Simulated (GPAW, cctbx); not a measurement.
# FeI2: deformation density and structure factors from DFT

Aim: compute the bonding part of the density of FeI2, find which reflections carry it, and see how it biases an ordinary refinement.

The structure was built from the CdI2 structure type, with a starting volume within about 10 % of a database entry's, and then relaxed; it need not be the stable form. All numbers below are calculated.

**1. Find the equilibrium geometry**

The density hangs on the geometry, so cell and atoms are relaxed first, with the symmetry held. The cutoff is set higher than for the density because stress converges slowly with plane waves.

Settings: GPAW 26.7.0, PBE, 570 eV, 4×4×2 k-points (along the axes of the calculation cell), Fermi–Dirac width 0.05 eV, spin-polarised, BFGS to 0.03 eV/Å.

```text
cell
1.0
     4.256416878    0.000000000    0.000000000
    -2.128208439    3.686165145    0.000000000
     0.000000000    0.000000000    6.744712760
Fe I
1 2
Direct
0.000000000 0.000000000 0.000000000
0.333333333 0.666666667 0.250000000
0.666666667 0.333333333 0.750000000
```

```console
$ OMP_NUM_THREADS=1 mpirun -n 4 gpaw python run.py > gpaw.log
```

```text
BFGS:    0      -12.067159        0.838458
BFGS:    1      -12.108780        0.767568
BFGS:    2      -12.246130        0.513391
BFGS:    3      -12.258444        0.223659
...
BFGS:   13      -12.300135        0.106965
BFGS:   14      -12.304065        0.033726
BFGS:   15      -12.304646        0.010527
cell  4.0509 4.0509 7.6010  90.00 90.00 120.00
volume 108.018 A^3, largest force 0.006 eV/A, largest stress 0.05 GPa
```

The cell moved far, while the k-mesh and basis were chosen for the start, so the final shape may be somewhat biased.

After 15 steps the volume has changed by +2.1 % and the energy by -0.237 eV; the largest stress left is 0.05 GPa. It took 1.8 min on 4 cores of Arm Neoverse V1 (shared host), peak memory 1.1 GiB.

Relaxed structure: P-3m1 (no. 164), a = 4.0509 Å, b = 4.0509 Å, c = 7.6010 Å, α = 90.00°, β = 90.00°, γ = 120.00°.

| atom | mult. | x | y | z |
| --- | --- | --- | --- | --- |
| I1 | 2 | 1/3 | 2/3 | 0.2110 |
| Fe1 | 1 | 0 | 0 | 0 |

**2. The all-electron density**

X-rays see the whole electron density, so the PAW density is rebuilt with its core regions. Subtracting spherical free atoms from the same code cancels the cores and leaves the deformation density Δρ, the part due to bonding.

Settings: PBE, 450 eV, 5×5×3 k-points (along the axes of the calculation cell), Fermi–Dirac width 0.05 eV, spin-polarised; primitive cell of 3 atoms.

```console
$ OMP_NUM_THREADS=1 mpirun -n 4 gpaw python run.py > gpaw.log
```

```text
|iter:   1|       0s |  -12.567609 | -0.21 |       |  +3.0019|
|iter:   2|       0s |  -12.074479 | -1.56 | -0.86 |  +2.9839|
|iter:   3|       1s |  -12.074751 | -2.87 | -1.06 |  +3.0436|
...
|iter:  14|       5s |  -12.256378c| -5.34 | -3.25 |  +3.9998|
|iter:  15|       6s |  -12.256376c| -5.85 | -3.49 |  +4.0001|
|iter:  16|       6s |  -12.256379c| -7.46c| -4.04c|  +3.9999|
```

```text
grid (40, 40, 80)  electrons 132.000  moved by bonding 0.486 e
deformation density beyond 0.5 A of the nuclei: max 0.400, min -0.207 e/A^3
atom        x       y       z   Voronoi charge  moment
I 1    0.3333  0.6667  0.2110     -0.028       0.13
I 2    0.6667  0.3333  0.7890     -0.028       0.13
Fe3    0.0000  0.0000  0.0000      0.056       3.31
mean inner potential of superposed free atoms 12.675 V
total magnetic moment 4.000 muB
```

Deformation density in a plane through the shortest contact of the I atom at the origin, in 0.01 e/Å³ (clipped at ±99); x from -1.6 to 4.4 Å, y from 2.4 down to -2.4 Å:

```text
  4   1   0  19 -10  -2  -3   1   3  -1  -3   2  -1  -1  -1  -1
  1   0  -1  -1  -3  -4  -3   0   1   0   0   1   2   0   0   0
  0   0   0   2   2   1   0   0   0   1   4   5   4   1   0   0
  0   0   2   4   5   3   1   0   0   0   1   2   1   0   0   0
  0   0   0   1   0  -1   0   1   0  -3  -4  -3   0  -1   0   1
 -1  -1  -1  -1   .  -3   0   3   1  -4  -2   .  19   0   1   4
  0   0   1   .   .   .   1   5   2  -3   .   .   .  -3   2   5
  0   0   2   0   .  -1   1   4   1   0  17   .  -2  -4   0   3
  0   0   1   2   1  -1   0   1   0  -1   0  -3  -4  -3   0   1
  0   0   0   0   0  -1   0   0   0   0   1   2   1   0   0   0
  0   0   0   0   0  -1   0   0   0   1   4   5   4   1   0   0
  0   0   0   0   0   0   0   0   0   0   1   1   0   0   1   0
  0   0   0   0   0   0   0   0  -1  -1  -1   1  -2  -1   3   1
```

Atoms in or within 0.15 Å of the plane: I (0.0, 0.0), Fe (2.8, 0.0) Å. Dots mark points within about 0.45 Å of a nucleus; large values next to them are atomic features.

I gains most (-0.03 e) and Fe loses most (+0.06 e), as electronegativity suggests. Such charges fall far short of formal ones, since overlapping free atoms already put density on their neighbours. Along the shortest contact from the I atom at the map's origin, I–Fe at 2.84 Å, Δρ is +0.04 e/Å³ at the midpoint and highest, +0.05, 1.26 Å from I (points within 0.5 Å of a nucleus left out): little piles up between the atoms. Point values carry grid noise of about 0.01 e/Å³. The cell's moment is 4.00 μB; the largest inside an atomic sphere is 3.31 μB. The run needed 16 iterations, 11 s.

**3. Structure factors**

The Fourier components of Δρ, added to those of the free atoms, give the static X-ray structure factors; the Mott–Bethe relation turns them into the Fourier components V of the potential that fast electrons feel.

```text
static structure factors of the conventional cell: F in electrons, V (Mott-Bethe) in volts
   h  k  l      d  |F| table  |F| free   |F| DFT   change   |V| free  |V| DFT  change %
   0  0  1  7.6010    49.685    49.716    49.784    0.067     4.901    4.736     -3.4
   0  0  2  3.8005    60.417    60.447    60.420   -0.027     4.337    4.353      0.4
   1  0  0  3.5082    24.128    24.157    24.126   -0.031     1.485    1.501      1.1
   1  0  1  3.1853    65.385    65.460    65.484    0.025     4.501    4.490     -0.2
   1  0 -1  3.1853    86.584    86.596    86.729    0.133     6.717    6.660     -0.9
   1  0  2  2.5778    23.122    23.047    23.071    0.023     1.834    1.827     -0.4
   1  0 -2  2.5778    92.794    92.768    92.826    0.058     6.543    6.526     -0.3
   0  0  3  2.5337    36.880    37.000    37.039    0.039     2.204    2.194     -0.5
   1  0  3  2.0540    96.210    96.153    96.153   -0.001     5.994    5.994      0.0
   1  0 -3  2.0540     5.801     5.923     5.865   -0.058     0.111    0.122      9.3
   1  1  0  2.0255    97.474    97.417    97.402   -0.015     6.020    6.023      0.0
   1  1  1  1.9572    37.111    37.017    37.005   -0.012     2.389    2.391      0.1
   0  0  4  1.9002    60.917    60.836    60.768   -0.067     3.707    3.717      0.3
   1  1  2  1.7875    49.159    49.278    49.195   -0.083     2.474    2.485      0.5
```

The largest X-ray change is +0.13 e on 1 0 -1, 0.2 % of |F|. For electrons V goes as (Z − F)/g², so a change of F counts against Z − F, which is small at low angle and wherever the atoms' terms cancel: |V| of 1 0 -3 moves by +9.3 % (0.11 to 0.12 V) against -1.0 % in |F|. The last three rows still change by up to 0.08 e; the table stops while the angles are still low. The tabulated Hartree–Fock atoms differ from the free DFT atoms by up to 0.12 e, so the choice of reference atom matters too.

**4. The functional ladder**

The same geometry is run with other functionals, to see whether the bonding signal is larger than the spread between approximations. Free atoms are LDA for LDA and PBE otherwise, meta-GGAs and hybrids keep PBE cores; hybrids take a coarser mesh, so PBE is repeated on it.

| run | ΔF 1 0 -1 (e) | ΔF 001 (e) | ΔF 1 0 -2 (e) | q(I) (e) | moved (e) | time |
| --- | --- | --- | --- | --- | --- | --- |
| PBE | +0.133 | +0.067 | +0.058 | -0.028 | 0.486 | 11 s |
| LDA | +0.119 | +0.064 | +0.047 | -0.015 | 0.390 | 8.7 s |
| revPBE | +0.143 | +0.070 | +0.059 | -0.036 | 0.524 | 11 s |
| r2SCAN | +0.118 | +0.036 | +0.062 | -0.068 | 0.583 | 18 s |
| HSE06 3×3×2 | +0.108 | +0.037 | +0.036 | -0.072 | 0.612 | 13 min |
| PBE 3×3×2 | +0.143 | +0.069 | +0.063 | -0.031 | 0.501 | 8 s |
| PBE 300 eV | +0.129 | +0.066 | +0.053 | -0.028 | 0.482 | 9.2 s |
| PBE 650 eV | +0.132 | +0.067 | +0.058 | -0.028 | 0.486 | 18 s |
| PBE 3×3×1 | +0.144 | +0.071 | +0.063 | -0.031 | 0.505 | 7 s |
| PBE 150 eV (unsound) | +0.122 | +0.061 | +0.017 | -0.026 | 0.731 | 5.2 s |

At the base's settings ΔF(1 0 -1) spans +0.118 to +0.143 e, a spread of 19 % of the PBE value; over the three listed reflections the spread is at most 51 %, so the sign holds and the size hangs on the functional. Like for like on the coarse mesh, ΔF(1 0 -1) goes from +0.143 e (PBE) to +0.108 e (HSE06), at 97 times the time; the mesh alone moves PBE by +0.010 e. The run marked unsound (cutoff far too low) misses ΔF(1 0 -1) by 0.011 e. The hybrid runs use crystal symmetry and a single coarse mesh, with no separate check of either. Times are from shared hosts.

**5. What a spherical-atom refinement makes of it**

Routine crystallography fits spherical atoms. To see the bias, intensities are simulated from tabulated atoms plus the DFT change ΔF, so that bonding alone can misfit (3612 reflections of the full sphere, merged to the counts below, to 0.5 Å, 0.5 % proportional noise plus counting noise, assumed isotropic U as listed, Δρ smeared by the mean U) and refined with cctbx over different ranges.

```csv
range,data,R1,GooF,U I1 (true 0.0082),U Fe1 (true 0.0107),largest shift (Å),"Δρ max, min (e/Å³)"
all data,391,0.0028,1.01,0.0082,0.0107,0.0000,"0.33, -0.25"
"low resolution, d > 0.84",98,0.0021,1.09,0.0082,0.0106,0.0000,"0.10, -0.10"
"high order, d < 0.75",258,0.0034,0.96,0.0082,0.0107,0.0000,"0.18, -0.22"
"occupancies free, d > 0.7",154,0.0021,1.00,0.0082,0.0108,0.0000,"0.14, -0.16"
```

With all data GooF is 1.01, so at this noise the bonding hardly shows; the top residual peak lies 0.47 Å from Fe and 2.56 Å from I. No U is off by more than 3 s.u. at low resolution. With I1 held at 1 and the scale free, the other occupancies refine to Fe1 1.005(0.001), on sites that are all full: they absorb part of the misfit, and only ratios to the fixed site mean anything.

**6. Answer**

Bonding moves 0.49 e in the primitive cell of FeI2 and changes the structure factors of the conventional cell in the table above by at most 0.13 e (1 0 -1, 0.2 %), and among reflections above 2 % of the strongest by up to 1.0 % (1 0 -3). The shortest bond, I–Fe, has Δρ = +0.04 e/Å³ at its midpoint. At the base's settings ΔF(1 0 -1) spans +0.118 to +0.143 e, a spread of 19 % of the PBE value; over the three listed reflections the spread is at most 51 %, so the sign holds and the size hangs on the functional. With all data GooF is 1.01, so at this noise the bonding hardly shows. Limits: static density, frozen cores, no spin–orbit coupling; a ferromagnetic start is the only order tried, and the real ground state may be antiferromagnetic or insulating.

[Outputs are excerpts: Python notices, other lines and further rows are left out; steps that failed or that the build refused (PBEsol, TPSS) are not shown.]

[Logs are printed without paths, hosts, clocks, repeated set-up lines and the standing remarks that a program may print on its own settings, such as how far it seeks lower states.]
